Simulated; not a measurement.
**Simulated STM of Cu(111)-(2x1)-In surface alloy**

Aim: Tersoff-Hamann images and vacuum spectra of Cu(111)-(2x1)-In surface alloy.

Program: an electronic-structure code. Level of theory: plane-wave DFT, r2SCAN, built-in PAW, in the first sound run; inputs show where later runs differ. Results are calculated unless marked as measured.

## 1. The starting structure

The cell holds 8 atoms: 7 Cu and 1 In. Cell: a = 5.105 Å, b = 2.553 Å, c = 23.713 Å, α = 90.0°, β = 90.0°, γ = 60.0°. Vacuum lies along c.

## 2. Relaxing the slab

The structure is relaxed first, because levels and dipoles at a surface follow the positions of the outer atoms.

input.yaml reads:

```yaml
crystal:
  lattice:
    - [5.1053109602, 0.0, 0.0]
    - [1.27632774, 2.2106644929, 0.0]
    - [0.0, 0.0, 23.7127034153]
  atoms:
    - { symbol: Cu, position: [0.0, 0.0, 0.3584576525] }
    - { symbol: Cu, position: [0.5, 0.0, 0.3584576525] }
    - { symbol: Cu, position: [0.16666667, 0.33333333, 0.4463529226] }
    - { symbol: Cu, position: [0.66666667, 0.33333333, 0.4463529226] }
    - { symbol: Cu, position: [0.33333333, 0.66666667, 0.5342481927] }
    - { symbol: Cu, position: [0.83333333, 0.66666667, 0.5342481927] }
    - { symbol: Cu, position: [0.0, 0.0, 0.6221434628] }
    - { symbol: In, position: [0.5, 0.0, 0.6415423475] }
kpoints:
  mp_grid: { grid: [6, 12, 1] }
hamiltonian:
  xc: r2scan
scf:
  occupations: { method: fermi_dirac, width: 0.1 }
  convergence: { dr2_threshold: 1.0e-08 }
efield:
  axis: 3
  dipole_correction: true
  ramp_position: 0.97
  ramp_width: 0.06
relax:
  f_tol: 0.015
  max_steps: 90
  constraints: [{ sites: [0, 1, 2, 3] }]
output:
  write_potential: true
  write_density: true
  volumetric_format: npy
```

The run is started by

```sh
> dft run input.yaml --threads 4 --pin off --max-ram 6144MiB --backend cpu --events-out ev --progress --plain --runs-dir out
```

Numbers of over 12 decimals in the logs are rounded to 6 here.

What it wrote:

```text
Engine: dft, aarch64-unknown-linux-gnu
Pseudopotentials: kind: paw
Pseudopotential: Cu, paw, valence charge 19, recommended cutoff 500 eV (meta_gga), Cu.paw
Pseudopotential: In, paw, valence charge 13, recommended cutoff 500 eV (meta_gga), In.paw
Functional definition: r2SCAN
  parameter k0 = 0.174
  parameter k1 = 0.065
  parameter a1 = 4.9479
  exchange = r2scan_x(k0 = k0, k1 = k1, a1 = a1)
  correlation = r2scan_c
Crystal: 8 atoms, lattice volume = 267.625 Å³
Basis set: ecut = 500 eV, 6843 PW (Γ), exchange–correlation on 160×80×720 points (64 copies of the dense FFT grid, shifted against one another)
Bands: 88, of which v1, the nominal top of the filled ones, is band 73 counted from 1 (72 counted from 0)
Symmetry: 2 space group operations
Space group: Pm (ITA 6), of the structure as read, at distance tolerance 6.4e-5 Å
k-points: 25 of 72 (time reversal used)
Non-local potential: Cu, projectors of the file, l = 0: 3, l = 1: 2, l = 2: 3, l = 3: 1
Non-local potential: In, projectors of the file, l = 0: 2, l = 1: 2, l = 2: 2, l = 3: 2
PAW form: soft (Blöchl's): semilocal exchange-correlation on the pseudo side does not see the compensation charge
PAW frozen core: Cu, regenerated for the run's functional (the file was generated under x = pbe(κ = 0.804, μ = 0.219515), c = pbe(β = 0.066725))
PAW frozen core: In, regenerated for the run's functional (the file was generated under x = pbe(κ = 0.804, μ = 0.219515), c = pbe(β = 0.066725))
PAW one-centre angular grid: Cu, 590 points (default); XC on 160 Gauss nodes
PAW one-centre angular grid: In, 590 points (default); XC on 289 of its mesh's 2783 points in the sphere
Initial density: superposition of atomic densities (neutral atoms: chi_scale 0, normalization atom), corrected by the library's trained network
Initial wavefunctions: pseudopotential atomic-orbital guess
Functional: x = r2scan, c = r2scan; τ floored in thin density (d = 2e-4 eV/Å³)
SCF iter   1: F=—  HF=-52028.650139 eV  |F-HF|=—  |Δ(HF+E_count)|=         —  Δρ=2.46e-2  dr2=1.54e0  dr2_τ=1.34e-2  ethr=1.77e-3  p=0.040 e·Å  D=2.70e-2 V/Å  ΔV_dip=-0.64 eV  dr2_dipole=2.55e-1  V_vac-E_F(+/−)=4.42/5.06 eV  ⟨swp⟩=8.0  Hψ=9927  notcnv=0  defer=93
efield: sawtooth ramp at fractional position 0.9700 (set: `efield.ramp_position`, or a place that a band, a saddle search or an elastic batch's reference lends), width 0.0600; the density the first Hamiltonian is built on has a dipole p = 0.040 e·Å; the dipole correction subtracts the counter field D = 2.70e-2 V/Å, which shifts the + side's vacuum level by -0.64 eV against the − side's; the planar-averaged density in the ramp window peaks in size at 2.9e-5 e/Å³
preconditioner: auto → LDOS  [metal: Δε(μ)=0.045 eV  Ē_g=10.171 eV  σ=0.100 eV  W_gap=0.11  n_scr=50 (ndim 8)  ℏωp=21.5 eV  f_vac=0.585  D(μ)=3.37/eV (n_scr^D=16)  β→1.0]
SCF iter   2: F=—  HF=-52029.729694 eV  |F-HF|=—  |Δ(HF+E_count)|=    1.08e0  Δρ=6.00e-2  dr2=5.37e0  dr2_τ=2.94e-2  ethr=1.06e-3  p=0.044 e·Å  D=2.98e-2 V/Å  ΔV_dip=-0.71 eV  dr2_dipole=1.71e-3  V_vac-E_F(+/−)=3.96/4.67 eV  ⟨swp⟩=3.0  Hψ=5303  notcnv=0  defer=137  recentre
SCF iter   3: F=—  HF=-52028.549049 eV  |F-HF|=—  |Δ(HF+E_count)|=    1.18e0  Δρ=1.06e-2  dr2=2.90e-1  dr2_τ=9.70e-4  ethr=1.06e-3  p=0.048 e·Å  D=3.27e-2 V/Å  ΔV_dip=-0.77 eV  dr2_dipole=4.41e-2  V_vac-E_F(+/−)=4.27/5.05 eV  ⟨swp⟩=2.7  Hψ=4703  notcnv=0  defer=122
SCF iter   4: F=—  HF=-52028.508145 eV  |F-HF|=—  |Δ(HF+E_count)|=   4.09e-2  Δρ=1.24e-3  dr2=4.57e-3  dr2_τ=5.33e-5  ethr=1.98e-4  p=0.050 e·Å  D=3.39e-2 V/Å  ΔV_dip=-0.80 eV  dr2_dipole=6.84e-4  V_vac-E_F(+/−)=4.18/4.99 eV  ⟨swp⟩=2.0  Hψ=3588  notcnv=0  defer=133
SCF iter   5: F=—  HF=-52028.508005 eV  |F-HF|=—  |Δ(HF+E_count)|=   1.40e-4  Δρ=9.29e-4  dr2=2.41e-3  dr2_τ=2.15e-5  ethr=3.13e-6  p=0.050 e·Å  D=3.39e-2 V/Å  ΔV_dip=-0.80 eV  dr2_dipole=2.66e-4  V_vac-E_F(+/−)=4.17/4.97 eV  ⟨swp⟩=2.9  Hψ=4447  notcnv=0  defer=133
SCF iter   6: F=—  HF=-52028.508049 eV  |F-HF|=—  |Δ(HF+E_count)|=   4.45e-5  Δρ=3.48e-4  dr2=4.27e-4  dr2_τ=4.25e-6  ethr=1.65e-6  p=0.050 e·Å  D=3.35e-2 V/Å  ΔV_dip=-0.80 eV  dr2_dipole=4.84e-5  V_vac-E_F(+/−)=4.16/4.96 eV  ⟨swp⟩=1.9  Hψ=2662  notcnv=0  defer=133
SCF iter   7: F=—  HF=-52028.508216 eV  |F-HF|=—  |Δ(HF+E_count)|=   1.67e-4  Δρ=1.59e-4  dr2=5.81e-5  dr2_τ=4.74e-7  ethr=2.93e-7  p=0.049 e·Å  D=3.30e-2 V/Å  ΔV_dip=-0.78 eV  dr2_dipole=1.04e-7  V_vac-E_F(+/−)=4.16/4.94 eV  ⟨swp⟩=2.0  Hψ=3174  notcnv=0  defer=133
SCF iter   8: F=—  HF=-52028.508223 eV  |F-HF|=—  |Δ(HF+E_count)|=   6.19e-6  Δρ=4.05e-5  dr2=7.36e-6  dr2_τ=6.89e-8  ethr=3.98e-8  p=0.049 e·Å  D=3.28e-2 V/Å  ΔV_dip=-0.78 eV  dr2_dipole=4.71e-7  V_vac-E_F(+/−)=4.16/4.94 eV  ⟨swp⟩=2.0  Hψ=3081  notcnv=0  defer=133
SCF iter   9: F=—  HF=-52028.508209 eV  |F-HF|=—  |Δ(HF+E_count)|=   1.32e-5  Δρ=2.97e-5  dr2=2.13e-6  dr2_τ=1.84e-8  ethr=5.04e-9  p=0.048 e·Å  D=3.27e-2 V/Å  ΔV_dip=-0.77 eV  dr2_dipole=7.25e-9  V_vac-E_F(+/−)=4.16/4.94 eV  ⟨swp⟩=2.0  Hψ=3131  notcnv=0  defer=133
SCF iter  10: F=—  HF=-52028.508210 eV  |F-HF|=—  |Δ(HF+E_count)|=   3.87e-7  Δρ=1.58e-5  dr2=4.23e-7  dr2_τ=4.49e-9  ethr=1.46e-9  p=0.048 e·Å  D=3.26e-2 V/Å  ΔV_dip=-0.77 eV  dr2_dipole=8.53e-10  V_vac-E_F(+/−)=4.16/4.94 eV  ⟨swp⟩=2.0  Hψ=3063  notcnv=0  defer=133
SCF iter  11: F=—  HF=-52028.508210 eV  |F-HF|=—  |Δ(HF+E_count)|=   9.15e-8  Δρ=3.34e-6  dr2=6.86e-8  dr2_τ=5.12e-10  ethr=2.90e-10  p=0.048 e·Å  D=3.26e-2 V/Å  ΔV_dip=-0.77 eV  dr2_dipole=2.79e-8  V_vac-E_F(+/−)=4.16/4.94 eV  ⟨swp⟩=2.0  Hψ=3081  notcnv=0  defer=133
SCF iter  12: F=—  HF=-52028.508210 eV  |F-HF|=—  |Δ(HF+E_count)|=   4.34e-8  Δρ=2.37e-6  dr2=1.83e-8  dr2_τ=1.55e-10  ethr=4.70e-11  p=0.048 e·Å  D=3.26e-2 V/Å  ΔV_dip=-0.77 eV  dr2_dipole=2.94e-9  V_vac-E_F(+/−)=4.16/4.94 eV  ⟨swp⟩=2.0  Hψ=3107  notcnv=0  defer=133
SCF iter  13: F=-52028.508210 eV  HF=-52028.508210 eV  |F-HF|=1.28e-9  |Δ(HF+E_count)|=   1.46e-8  Δρ=1.27e-6  dr2=3.35e-9  dr2_τ=1.85e-11  ethr=6.85e-12  p=0.048 e·Å  D=3.26e-2 V/Å  ΔV_dip=-0.77 eV  dr2_dipole=2.51e-10  V_vac-E_F(+/−)=4.16/4.94 eV  ⟨swp⟩=9.3  Hψ=14376  notcnv=0
SCF 1 converged in 13 iterations: F = -52028.508210 eV  dr2 = 3.35e-9
  greatest PAW one-centre occupation: 1.000 electrons in one spin orbital (limit 2), on the Cu atom at site 0 (counted from 0), in its partial waves of l = 0
relax step   1: F+E_penalty+E_count = -52028.50820988 eV  Δ(F+E_penalty+E_count) = +0.000e0 eV  max|allowed force component| = 3.418e-1 eV/Å  Δτ_max = 0.0000 Å  (13 SCF iters, accepted)
Initial density: handed on by an earlier stage of this run
[...]
SCF iter   6: F=—  HF=-52028.567730 eV  |F-HF|=—  |Δ(HF+E_count)|=   1.32e-5  Δρ=3.88e-5  dr2=2.52e-6  dr2_τ=2.03e-8  ethr=1.21e-8  p=0.057 e·Å  D=3.84e-2 V/Å  ΔV_dip=-0.91 eV  dr2_dipole=2.24e-8  V_vac-E_F(+/−)=4.00/4.91 eV  ⟨swp⟩=2.2  Hψ=3404  notcnv=0  defer=128
SCF iter   7: F=—  HF=-52028.567714 eV  |F-HF|=—  |Δ(HF+E_count)|=   1.56e-5  Δρ=8.29e-6  dr2=1.15e-7  dr2_τ=5.17e-9  ethr=1.73e-9  p=0.057 e·Å  D=3.84e-2 V/Å  ΔV_dip=-0.91 eV  dr2_dipole=2.36e-9  V_vac-E_F(+/−)=4.00/4.91 eV  ⟨swp⟩=3.0  Hψ=3718  notcnv=0  defer=128
SCF iter   8: F=—  HF=-52028.567715 eV  |F-HF|=—  |Δ(HF+E_count)|=   8.55e-8  Δρ=3.22e-6  dr2=1.68e-8  dr2_τ=4.26e-10  ethr=7.90e-11  p=0.057 e·Å  D=3.84e-2 V/Å  ΔV_dip=-0.91 eV  dr2_dipole=6.45e-12  V_vac-E_F(+/−)=4.00/4.91 eV  ⟨swp⟩=2.7  Hψ=4080  notcnv=0  defer=128
SCF iter   9: F=-52028.567715 eV  HF=-52028.567715 eV  |F-HF|=1.50e-9  |Δ(HF+E_count)|=   1.76e-8  Δρ=2.17e-6  dr2=8.23e-9  dr2_τ=1.03e-10  ethr=6.85e-12  p=0.057 e·Å  D=3.84e-2 V/Å  ΔV_dip=-0.91 eV  dr2_dipole=2.55e-11  V_vac-E_F(+/−)=4.00/4.91 eV  ⟨swp⟩=9.8  Hψ=15074  notcnv=0
SCF 5 converged in 9 iterations: F = -52028.567715 eV  dr2 = 8.23e-9
relax step   5: F+E_penalty+E_count = -52028.56771452 eV  Δ(F+E_penalty+E_count) = -2.426e-4 eV  max|allowed force component| = 4.925e-3 eV/Å  Δτ_max = 0.0146 Å  (9 SCF iters, accepted)
NSCF: frozen V_eff on 25 k-points
the band table was solved once a step of the walk had ended and its energy, with any forces and stress, was formed, with the checks that follow a solve (11979 applications of the Hamiltonian). They found nothing against the state; the energy, forces and stress were not computed again (output.eigenvalues in the input reference)
iter 1 solved again at ethr=5.64e-12 eV; its pass at ethr=3.10e-3 eV (dr2=8.24e-9 eV) is discarded
SCF iter   1: F=—  HF=-52028.567715 eV  |F-HF|=—  |Δ(HF+E_count)|=         —  Δρ=2.17e-6  dr2=8.23e-9  dr2_τ=1.03e-10  ethr=5.64e-12  p=0.057 e·Å  D=3.84e-2 V/Å  ΔV_dip=-0.91 eV  dr2_dipole=2.55e-11  V_vac-E_F(+/−)=4.00/4.91 eV  ⟨swp⟩=1.9  Hψ=7371  notcnv=0
efield: sawtooth ramp at fractional position 0.9700 (kept from the solve that this one continues, or follows in the run), width 0.0600; the density the first Hamiltonian is built on has a dipole p = 0.057 e·Å; the dipole correction subtracts the counter field D = 3.84e-2 V/Å, which shifts the + side's vacuum level by -0.91 eV against the − side's; the planar-averaged density in the ramp window peaks in size at 3.5e-6 e/Å³
preconditioner: auto → LDOS  [metal: Δε(μ)=0.046 eV  Ē_g=9.851 eV  σ=0.100 eV  W_gap=0.11  n_scr=50 (ndim 8)  ℏωp=21.5 eV  f_vac=0.581  D(μ)=3.43/eV (n_scr^D=20)  β→1.0]
SCF iter   2: F=—  HF=-52028.567715 eV  |F-HF|=—  |Δ(HF+E_count)|=   9.96e-9  Δρ=4.50e-6  dr2=3.09e-8  dr2_τ=1.60e-10  ethr=5.64e-12  p=0.057 e·Å  D=3.84e-2 V/Å  ΔV_dip=-0.91 eV  dr2_dipole=5.33e-11  V_vac-E_F(+/−)=4.00/4.91 eV  ⟨swp⟩=9.8  Hψ=15178  notcnv=0  recentre
iter 3 met the thresholds in force, and the SCF goes on: an eigenvalue changes by 5.31 meV, over its tolerance of 3.16 meV (output.eigenvalues, Limitations)
SCF iter   3: F=-52028.567715 eV  HF=-52028.567715 eV  |F-HF|=7.79e-10  |Δ(HF+E_count)|=   5.06e-9  Δρ=6.94e-7  dr2=8.55e-10  dr2_τ=8.30e-12  ethr=5.64e-12  p=0.057 e·Å  D=3.84e-2 V/Å  ΔV_dip=-0.91 eV  dr2_dipole=8.80e-12  V_vac-E_F(+/−)=4.00/4.91 eV  ⟨swp⟩=7.0  Hψ=14815  notcnv=0
SCF iter   4: F=-52028.567715 eV  HF=-52028.567715 eV  |F-HF|=2.26e-10  |Δ(HF+E_count)|=   1.28e-9  Δρ=5.52e-7  dr2=5.06e-10  dr2_τ=3.85e-12  ethr=1.00e-12  p=0.057 e·Å  D=3.84e-2 V/Å  ΔV_dip=-0.91 eV  dr2_dipole=4.61e-17  V_vac-E_F(+/−)=4.00/4.91 eV  ⟨swp⟩=6.2  Hψ=13145  notcnv=0
SCF 6 converged in 4 iterations: F = -52028.567715 eV  dr2 = 5.06e-10
NSCF: frozen V_eff on 25 k-points
the band table was solved once a step of the walk had ended and its energy, with any forces and stress, was formed, with the checks that follow a solve (10513 applications of the Hamiltonian). They found nothing against the state; the energy, forces and stress were not computed again (output.eigenvalues in the input reference)
WARN: The output density's exchange-correlation potential varies sharply where the density is thin. Do not read a vacuum level from v_tot or v_xc, or from such a field of the output density. On a cell that repeats whose density bears no net charge and no dipole along the vacuum's axis use v_es (v_loc + v_h of the components); under efield.dipole_correction with no amplitude use v_es + v_field, which holds any externa [...]
SCF converged after 4 iterations
an eigenvalue changed by more than its tolerance at an iteration that met the thresholds in force, so the SCF went on 1 time: the last check found none over its tolerance
Free energy (F): -52028.567715 eV
Harris-Foulkes:  -52028.567715 eV  (|F-HF|=2.26e-10)
Internal energy: -52028.459994 eV  (E = F + TS)
E sigma→0 (E₀):  -52028.513854 eV
Entropy (-TS):   -0.107720 eV (-13.465 meV/atom)
Fermi energy:    3.470921 eV
Dipole field:    D = 0.038412 V/Å  (p = 0.056811 e·Å, saw-weighted, corrected)
Work function:   Φ+ = 3.9988 eV   Φ− = 4.9096 eV
Levels:          The Fermi level and band energies are counted from a zero that moves with the ramp; work functions are not
--- Per-component energies (eV) ---
  E_band       = -4563.918507
  E_kinetic    = 2342.053165
  E_local      = -320174.349776  (includes V_loc(G=0)·N_el)
  E_nonlocal   = 3142.399803
  E_hartree    = 157397.061184
  E_xc         = -785.073335
  E_vxc        = -976.386947  (∫ρ·V_xc dr)
  E_paw        = -15938.224693  (= ΣΔE_a)
  E_vpaw       = -3764.130702  (= ΣTr[D̂ρ^β])
  E_aug_tail   = 0.001009  (compensation charges beyond the density's cutoff)
  E_vtau       = 70.511137  (kinetic-family band-sum trace: ∫τ·v_τ [+ j·A + Jᵃ·Aᵃ] dr)
  E_efield     = 0.001091  (sawtooth field / dipole correction)
  E_vefield    = 1.865755  (∫n·V_field dr)
  E_ewald      = 121988.813767
  E_core_change = -1.142210  (= ΣΔE_core)
  E_smearing   = -0.107720  (= −TS)
  E_closure    = -0.000000  (closes the sum)
  Σ components = -52028.567715   (vs F -52028.567715, Δ=0.00e0)
--- Forces (eV/Å), atoms counted from 1 ---
  atom   1  Cu     0.00357434    -0.00206365     0.23228251
  atom   2  Cu    -0.00921503     0.00532030     0.22799242
  atom   3  Cu     0.02878041    -0.01661638    -0.20272271
  atom   4  Cu    -0.02063808     0.01191540    -0.25792314
  atom   5  Cu     0.00118427    -0.00068374     0.00313535
  atom   6  Cu    -0.00001251     0.00000722    -0.00217955
  atom   7  Cu     0.00126572    -0.00073077    -0.00102943
  atom   8  In    -0.00493813     0.00285103     0.00044264
  max |Σ_I F_I| component: 1.92e-6 eV/Å
--- Band table (eV; the first three rows and the last of 25) ---
  k-point 0: bands = [... 69 lower, 1.7824, 1.8476, 2.1138, 2.4729, 2.7924, 3.6053, 4.3371, 4.9873, ... 11 higher]
  k-point 1: bands = [... 69 lower, 1.7765, 1.8019, 1.9297, 2.5174, 3.2859, 3.5061, 4.4856, 5.7173, ... 11 higher]
  k-point 2: bands = [... 69 lower, 1.7778, 1.8807, 2.2995, 2.5838, 3.4827, 4.2366, 4.7270, 6.4749, ... 11 higher]
  k-point 24: bands = [... 69 lower, 2.3930, 3.3869, 3.5010, 4.4788, 4.8617, 6.7965, 6.8092, 8.7466, ... 11 higher]
--- Relaxed structure (5 steps of the walk, 5 accepted, 0 SCFs on fresh bases) ---
  F+E_penalty+E_count = -52028.56771452 eV   max|allowed force component| = 4.925e-3 eV/Å
  atoms:
    - { symbol: Cu, position: [0.0, 0.0, 0.3584576525] }
    - { symbol: Cu, position: [0.500000, 0.0, 0.3584576525] }
    - { symbol: Cu, position: [0.166667, 0.333333, 0.4463529226] }
    - { symbol: Cu, position: [0.66666667, 0.333333, 0.4463529226] }
    - { symbol: Cu, position: [0.337079, 0.662921, 0.533055] }
    - { symbol: Cu, position: [0.831729, 0.668271, 0.531594] }
    - { symbol: Cu, position: [-0.00459933, 0.00459933, 0.616361] }
    - { symbol: In, position: [0.495722, 0.00427793, 0.648618] }
```

It took 4 min on 4 threads of Arm Neoverse V1, shared host; peak memory 1.8 GiB.

Step by step:

```csv
step,energy less that of the first step (eV),largest force component (eV/Å)
1,0.0000,0.3418
2,-0.0334,0.2842
3,-0.0584,0.0673
4,-0.0593,0.0180
5,-0.0595,0.0049
```

Forces are held to the 2 operations that the run works with; a distortion that breaks them can't arise in this run.

The atoms that moved most (Å):

```csv
atom,dx,dy,dz,length
In8,-0.016,0.009,0.168,0.169
Cu7,-0.018,0.010,-0.137,0.139
Cu6,-0.006,0.004,-0.063,0.063
Cu5,0.014,-0.008,-0.028,0.033
```

Numbers from this step:

```
energy at zero smearing        : -52028.5139 eV
work function, upper face      : 3.999 eV
work function, lower face      : 4.910 eV
dipole along the normal        : 0.05681 e·Å
step between the vacuum levels : -0.9109 eV
```

The relaxation took 5 steps and lowered the energy by 0.060 eV; the largest force on the free atoms ends at 0.0049 eV/Å.

The work function of the upper face is 4.00 eV.

[end of part 1 of 3]

[Logs are printed without paths, hosts, clocks, repeated set-up lines and the standing remarks that a program may print on its own settings, such as how far it seeks lower states.]

[Hosts, paths, dates, database ids (printed as entryN), source tags and the programs' standing remarks are cut or masked in the printed files.]
